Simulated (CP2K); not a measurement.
**NEXAFS of boron trifluoride from linear-response TDDFT**

Aim: the absorption lines of gas-phase boron trifluoride (F K and B K edges), atom by atom, and how they depend on functional, basis and the core-level correction.

Main program and level: CP2K 2026.2; linear-response TDDFT with core-valence separation, all-electron GAPW.

Most raw output is cut from this account.

## (1) The structure

Bond lengths: F1–B2 1.444 Å, B2–F3 1.444 Å, B2–F4 1.444 Å. Angles: F1–B2–F3 120.0°, F1–B2–F4 120.0°, F3–B2–F4 120.0°.

## (2) Relaxing the start structure

The start structure is a rough guess, built from the bonding pattern.

Contents of run.inp:

```
&GLOBAL
  PROJECT mol
  RUN_TYPE GEO_OPT
  PRINT_LEVEL LOW
  PREFERRED_DIAG_LIBRARY SCALAPACK
&END GLOBAL
&MOTION
  &GEO_OPT
    OPTIMIZER BFGS
    MAX_ITER 60
    MAX_FORCE 6.0E-4
    MAX_DR 6.0E-3
    RMS_DR 3.0E-3
  &END GEO_OPT
&END MOTION
&FORCE_EVAL
  &DFT
    BASIS_SET_FILE_NAME BASIS_MOLOPT_UZH
    POTENTIAL_FILE_NAME POTENTIAL_UZH
    CHARGE 0
    &MGRID
      CUTOFF 320
      REL_CUTOFF 40
    &END MGRID
    &SCF
      EPS_SCF 1.0E-6
      MAX_SCF 60
    &END SCF
    &XC
      &XC_FUNCTIONAL PBE
      &END XC_FUNCTIONAL
    &END XC
  &END DFT
  &SUBSYS
    &CELL
      ABC 10 10 10
      PERIODIC XYZ
    &END CELL
    &TOPOLOGY
      &CENTER_COORDINATES
      &END CENTER_COORDINATES
    &END TOPOLOGY
    &COORD
      F     1.296000   -0.634500    0.061300
      B     0.000100   -0.000000   -0.002400
      F    -1.196900   -0.806400   -0.054600
      F    -0.099100    1.440800   -0.004300
    &END COORD
    &KIND F
      BASIS_SET TZV2P-MOLOPT-PBE-GTH-q7
      POTENTIAL GTH-PBE-q7
    &END KIND
    &KIND B
      BASIS_SET TZV2P-MOLOPT-PBE-GTH-q3
      POTENTIAL GTH-PBE-q3
    &END KIND
  &END SUBSYS
&END FORCE_EVAL
```

Launch:

```bash
$ OMP_NUM_THREADS=2 cp2k.psmp -i run.inp -o run.out
```

The job ended after 64 s (2 threads of Arm Neoverse V1, shared host; peak memory 0.58 GiB).

The optimisation converged. Bond lengths (Å): F1–B2 1.329, B2–F3 1.331, B2–F4 1.328.

## (3) F K edge, PBEh(45%), aug-cc-pVTZ

One atom of each bonding pattern is excited: F1 (bonded to B), counted 3 times.

Contents of run.inp:

```
&GLOBAL
  PROJECT mol
  RUN_TYPE ENERGY
  PRINT_LEVEL LOW
  PREFERRED_DIAG_LIBRARY SCALAPACK
&END GLOBAL
&FORCE_EVAL
  &DFT
    BASIS_SET_FILE_NAME EMSL_BASIS_SETS
    POTENTIAL_FILE_NAME POTENTIAL
    AUTO_BASIS RI_XAS MEDIUM
    CHARGE 0
    &MGRID
      CUTOFF 300
      REL_CUTOFF 50
      NGRIDS 5
    &END MGRID
    &QS
      METHOD GAPW
    &END QS
    &POISSON
      PERIODIC NONE
      PSOLVER WAVELET
    &END POISSON
    &SCF
      SCF_GUESS ATOMIC
      EPS_SCF 1.0E-07
      MAX_SCF 60
    &END SCF
    &XC
      &XC_FUNCTIONAL
        &HYB_GGA_XC_PBEH
          _BETA 0.45
        &END HYB_GGA_XC_PBEH
      &END XC_FUNCTIONAL
      &HF
        FRACTION 0.45
        &MEMORY
          MAX_MEMORY 3000
        &END MEMORY
      &END HF
    &END XC
    &XAS_TDP
      &DONOR_STATES
        DEFINE_EXCITED BY_INDEX
        ATOM_LIST 1
        STATE_TYPES 1s
        N_SEARCH 4
        LOCALIZE
      &END DONOR_STATES
      TAMM_DANCOFF T
      N_EXCITED 30
      GRID F 150 200
      &KERNEL
        RI_REGION 3
        &XC_FUNCTIONAL
          &HYB_GGA_XC_PBEH
            _BETA 0.45
          &END HYB_GGA_XC_PBEH
        &END XC_FUNCTIONAL
        &EXACT_EXCHANGE
          FRACTION 0.45
        &END EXACT_EXCHANGE
      &END KERNEL
    &END XAS_TDP
    &LOCALIZE
    &END LOCALIZE
  &END DFT
  &SUBSYS
    &CELL
      ABC 11 11 11
      PERIODIC NONE
    &END CELL
    &TOPOLOGY
      &CENTER_COORDINATES
      &END CENTER_COORDINATES
    &END TOPOLOGY
    &COORD
      F     1.200889   -0.568163    0.061363
      B    -0.001309   -0.003905    0.000085
      F    -1.104021   -0.748351   -0.030688
      F    -0.095559    1.320418   -0.030760
    &END COORD
    &KIND F
      BASIS_SET aug-cc-pVTZ
      POTENTIAL ALL
    &END KIND
    &KIND B
      BASIS_SET aug-cc-pVTZ
      POTENTIAL ALL
    &END KIND
  &END SUBSYS
&END FORCE_EVAL
```

Run time: 41 s. Hardware: 2 threads; peak memory 2 GiB; 73 s of CPU time.

184 basis functions. The leading line of an atom is its first one with 35 % of the strongest within 2.5 eV of its lowest line over the strength cut. The first lines with a strength over 0.0015, states within 0.01 eV together:

| atom | energy (eV) | states | strength, one atom |
| --- | --- | --- | --- |
| F1 (bonded to B), 3 alike | 683.00 | 1 | 0.0182 |
|  | 683.71 | 1 | 0.0039 |
|  | 685.63 | 1 | 0.0043 |
|  | 685.67 | 1 | 0.0034 |
|  | 686.85 | 1 | 0.0088 |
|  | 688.03 | 1 | 0.0054 |
|  | 688.19 | 1 | 0.0041 |

On this uncorrected scale the thresholds (GW2X ionisation energy less its shift, from the run below) lie at F1 686.5 eV; lines above them are discretised continuum.

Broadened with Gaussians of full width 0.5 eV, alike atoms added (oscillator strength per eV; rows of zeros left out):

| E (eV) | sum |
| --- | --- |
| 682.50 | 0.006 |
| 682.75 | 0.051 |
| 683.00 | 0.102 |
| 683.25 | 0.054 |
| 683.50 | 0.020 |
| 683.75 | 0.022 |
| 684.00 | 0.009 |
| 684.25 | 0.001 |
| 685.25 | 0.008 |
| 685.50 | 0.034 |
| 685.75 | 0.039 |
| 686.00 | 0.011 |
| 686.25 | 0.002 |
| 686.50 | 0.013 |
| 686.75 | 0.045 |
| 687.00 | 0.039 |
| 687.25 | 0.008 |
| 687.50 | 0.002 |
| 687.75 | 0.017 |
| 688.00 | 0.049 |
| 688.25 | 0.061 |
| 688.50 | 0.062 |
| 688.75 | 0.034 |
| 689.00 | 0.008 |
| 689.25 | 0.008 |
| 689.50 | 0.007 |
| 689.75 | 0.002 |
| 690.00 | 0.002 |
| 690.25 | 0.007 |
| 690.50 | 0.010 |
| 690.75 | 0.007 |
| 691.00 | 0.008 |
| 691.25 | 0.027 |
| 691.50 | 0.068 |
| 691.75 | 0.071 |
| 692.00 | 0.053 |
| 692.25 | 0.025 |
| 692.50 | 0.004 |
| 692.75 | 0.002 |
| 693.00 | 0.004 |
| 693.25 | 0.004 |
| 693.50 | 0.001 |
| 694.00 | 0.001 |
| 694.25 | 0.011 |
| 694.50 | 0.026 |
| 694.75 | 0.017 |
| 695.00 | 0.005 |
| 695.25 | 0.016 |
| 695.50 | 0.040 |
| 695.75 | 0.026 |
| 696.00 | 0.006 |
| 696.25 | 0.014 |
| 696.50 | 0.031 |
| 696.75 | 0.017 |

## (4) GW2X correction, F K edge

Changed: GW2X switched on. The orbitals of the earlier run with this functional and basis are copied in, so most of the SCF is skipped.

Changes to run.inp since step 3:

```diff
@@ -25,3 +25,3 @@
     &SCF
-      SCF_GUESS ATOMIC
+      SCF_GUESS RESTART
       EPS_SCF 1.0E-07
@@ -64,2 +64,4 @@
       &END KERNEL
+      &GW2X
+      &END GW2X
     &END XAS_TDP
```

Wall time 20 s (2 threads); peak memory 2 GiB; 36 s of CPU time.

The closing ENERGY line (-323.316 Ha) differs from the SCF total energy (-324.382 Ha); it is printed after the GW2X step and isn't used here.

Against PBEh(45%) in aug-cc-pVTZ, the leading line moves by +4.77 eV, to 687.77 eV.

| atom | GW2X shift (eV) | core ionisation energy (eV) | leading line (eV) | term value (eV) |
| --- | --- | --- | --- | --- |
| F1 | 4.76 | 691.26 | 687.77 | 3.49 |

## (5) B K edge, PBEh(45%), aug-cc-pVTZ

One atom of each bonding pattern is excited: B2 (bonded to 3 F).

Changes to run.inp since step 4:

```diff
@@ -45,3 +45,3 @@
         DEFINE_EXCITED BY_INDEX
-        ATOM_LIST 1
+        ATOM_LIST 2
         STATE_TYPES 1s
@@ -52,3 +52,3 @@
       N_EXCITED 30
-      GRID F 150 200
+      GRID B 150 200
       &KERNEL
@@ -64,4 +64,2 @@
       &END KERNEL
-      &GW2X
-      &END GW2X
     &END XAS_TDP
```

Elapsed: 20 s, on 2 threads; peak memory 1.9 GiB; 35 s of CPU time.

184 basis functions. The leading line of an atom is its first one with 35 % of the strongest within 2.5 eV of its lowest line over the strength cut. The first lines with a strength over 0.0015, states within 0.01 eV together:

| atom | energy (eV) | states | strength, one atom |
| --- | --- | --- | --- |
| B2 (bonded to 3 F) | 189.91 | 1 | 0.1017 |
|  | 194.61 | 1 | 0.0042 |
|  | 194.73 | 2 | 0.0020 |
|  | 196.96 | 1 | 0.0113 |
|  | 196.97 | 1 | 0.0101 |
|  | 197.81 | 1 | 0.0075 |
|  | 197.86 | 1 | 0.0066 |

On this uncorrected scale the thresholds (GW2X ionisation energy less its shift, from the run below) lie at B2 195.5 eV; lines above them are discretised continuum.

Broadened with Gaussians of full width 0.5 eV, alike atoms added (oscillator strength per eV; rows of zeros left out):

| E (eV) | sum |
| --- | --- |
| 189.25 | 0.002 |
| 189.50 | 0.030 |
| 189.75 | 0.144 |
| 190.00 | 0.174 |
| 190.25 | 0.053 |
| 190.50 | 0.004 |
| 194.25 | 0.002 |
| 194.50 | 0.009 |
| 194.75 | 0.010 |
| 195.00 | 0.003 |
| 196.50 | 0.004 |
| 196.75 | 0.024 |
| 197.00 | 0.040 |
| 197.25 | 0.017 |
| 197.50 | 0.010 |
| 197.75 | 0.028 |
| 198.00 | 0.034 |
| 198.25 | 0.018 |
| 198.50 | 0.004 |
| 199.25 | 0.005 |
| 199.50 | 0.059 |
| 199.75 | 0.190 |
| 200.00 | 0.171 |
| 200.25 | 0.043 |
| 200.50 | 0.006 |
| 200.75 | 0.035 |
| 201.00 | 0.106 |
| 201.25 | 0.088 |
| 201.50 | 0.022 |
| 201.75 | 0.002 |
| 202.50 | 0.005 |
| 202.75 | 0.030 |
| 203.00 | 0.051 |
| 203.25 | 0.022 |
| 203.50 | 0.003 |

## (6) GW2X correction, B K edge

Changed: GW2X switched on. The orbitals of the earlier run with this functional and basis are copied in, so most of the SCF is skipped.

Changes to run.inp since step 5:

```diff
@@ -64,2 +64,4 @@
       &END KERNEL
+      &GW2X
+      &END GW2X
     &END XAS_TDP
```

The job ended after 22 s (2 threads; peak memory 2 GiB).

The closing ENERGY line (-323.316 Ha) differs from the SCF total energy (-324.382 Ha); it is printed after the GW2X step and isn't used here.

Against PBEh(45%) in aug-cc-pVTZ, the leading line moves by +7.88 eV, to 197.79 eV.

| atom | GW2X shift (eV) | core ionisation energy (eV) | leading line (eV) | term value (eV) |
| --- | --- | --- | --- | --- |
| B2 | 7.88 | 203.38 | 197.79 | 5.59 |

## (7) Another functional, F K edge

Changed: functional from PBEh(45%) to PBE0.

Changes to run.inp since step 3:

```diff
@@ -32,3 +32,2 @@
         &HYB_GGA_XC_PBEH
-          _BETA 0.45
         &END HYB_GGA_XC_PBEH
@@ -36,3 +35,3 @@
       &HF
-        FRACTION 0.45
+        FRACTION 0.25
         &MEMORY
@@ -57,3 +56,2 @@
           &HYB_GGA_XC_PBEH
-            _BETA 0.45
           &END HYB_GGA_XC_PBEH
@@ -61,3 +59,3 @@
         &EXACT_EXCHANGE
-          FRACTION 0.45
+          FRACTION 0.25
         &END EXACT_EXCHANGE
```

It took 39 s on 2 threads; peak memory 2 GiB.

Against PBEh(45%) in aug-cc-pVTZ, the leading line moves by -9.81 eV, to 673.19 eV; the strength of F1's goes from 0.0182 to 0.0145. The next line of F1 over the strength cut lies 0.33 eV higher, against 0.71.

## (8) Another basis, F K edge

Changed: basis from aug-cc-pVTZ to 6-31G*.

Changes to run.inp since step 3:

```diff
@@ -84,3 +84,3 @@
     &KIND F
-      BASIS_SET aug-cc-pVTZ
+      BASIS_SET 6-31G*
       POTENTIAL ALL
@@ -88,3 +88,3 @@
     &KIND B
-      BASIS_SET aug-cc-pVTZ
+      BASIS_SET 6-31G*
       POTENTIAL ALL
```

The job ended after 14 s (2 threads; peak memory 0.97 GiB).

Against PBEh(45%) in aug-cc-pVTZ, the leading line moves by +0.34 eV, to 683.34 eV; the strength of F1's goes from 0.0182 to 0.0163. The next line of F1 over the strength cut lies 1.83 eV higher, against 0.71.

| atom | energy (eV) | states | strength, one atom |
| --- | --- | --- | --- |
| F1 (bonded to B), 3 alike | 683.34 | 1 | 0.0163 |
|  | 685.17 | 1 | 0.0145 |
|  | 689.78 | 1 | 0.0181 |
|  | 694.63 | 1 | 0.0342 |

## (9) Another basis, F K edge

Changed: basis from aug-cc-pVTZ to pc-1.

Changes to run.inp since step 3:

```diff
@@ -84,3 +84,3 @@
     &KIND F
-      BASIS_SET aug-cc-pVTZ
+      BASIS_SET pc-1
       POTENTIAL ALL
@@ -88,3 +88,3 @@
     &KIND B
-      BASIS_SET aug-cc-pVTZ
+      BASIS_SET pc-1
       POTENTIAL ALL
```

Run time: 15 s. Hardware: 2 threads; peak memory 0.98 GiB.

Against PBEh(45%) in aug-cc-pVTZ, the leading line moves by -0.39 eV, to 682.61 eV. The next line of F1 over the strength cut lies 1.56 eV higher, against 0.71.

| atom | energy (eV) | states | strength, one atom |
| --- | --- | --- | --- |
| F1 (bonded to B), 3 alike | 682.61 | 1 | 0.0175 |
|  | 684.17 | 1 | 0.0122 |
|  | 687.88 | 1 | 0.0140 |
|  | 692.61 | 1 | 0.0398 |

## (10) The F K edge level by level

| level | exact exchange (%) | F1 (eV) |
| --- | --- | --- |
| PBE0 | 25 | 673.19 |
| PBEh(45%) | 45 | 683.00 |
| PBEh(45%) + GW2X | 45 | 687.77 |

Leading lines.

## (11) The B K edge level by level

| level | exact exchange (%) | B2 (eV) |
| --- | --- | --- |
| PBEh(45%) | 45 | 189.91 |
| PBEh(45%) + GW2X | 45 | 197.79 |

Leading lines.

## (12) Outcome

```json
{
  "F 1s ionisation energy, PBEh(45%) + GW2X": "F1 691.26 eV",
  "B 1s ionisation energy, PBEh(45%) + GW2X": "B2 203.38 eV",
  "F K edge, leading lines, PBEh(45%) + GW2X": "F1 687.77 eV",
  "B K edge, leading lines, PBEh(45%) + GW2X": "B2 197.79 eV"
}
```

What this shows: At the F K edge the leading line of F1 moves from 673.2 eV (PBE0) to 683.0 eV (PBEh(45%)); with GW2X it lies at 687.8 eV (PBEh(45%)). Lines are vertical, at one geometry, with no vibrational structure. GW2X ionisation energies and lines can be off by 1 to 2 eV either way, and a good line position may hide errors that cancel. These values hold no scalar relativity, about 0.7 eV for F 1s. Rydberg lines, and the discretised continuum above threshold, depend on the basis and the box.

[Logs are printed without paths, hosts, clocks, repeated set-up lines and the standing remarks that a program may print on its own settings, such as how far it seeks lower states.]

[Hosts, paths, dates, database ids (printed as entryN), source tags and the programs' standing remarks are cut or masked in the printed files.]
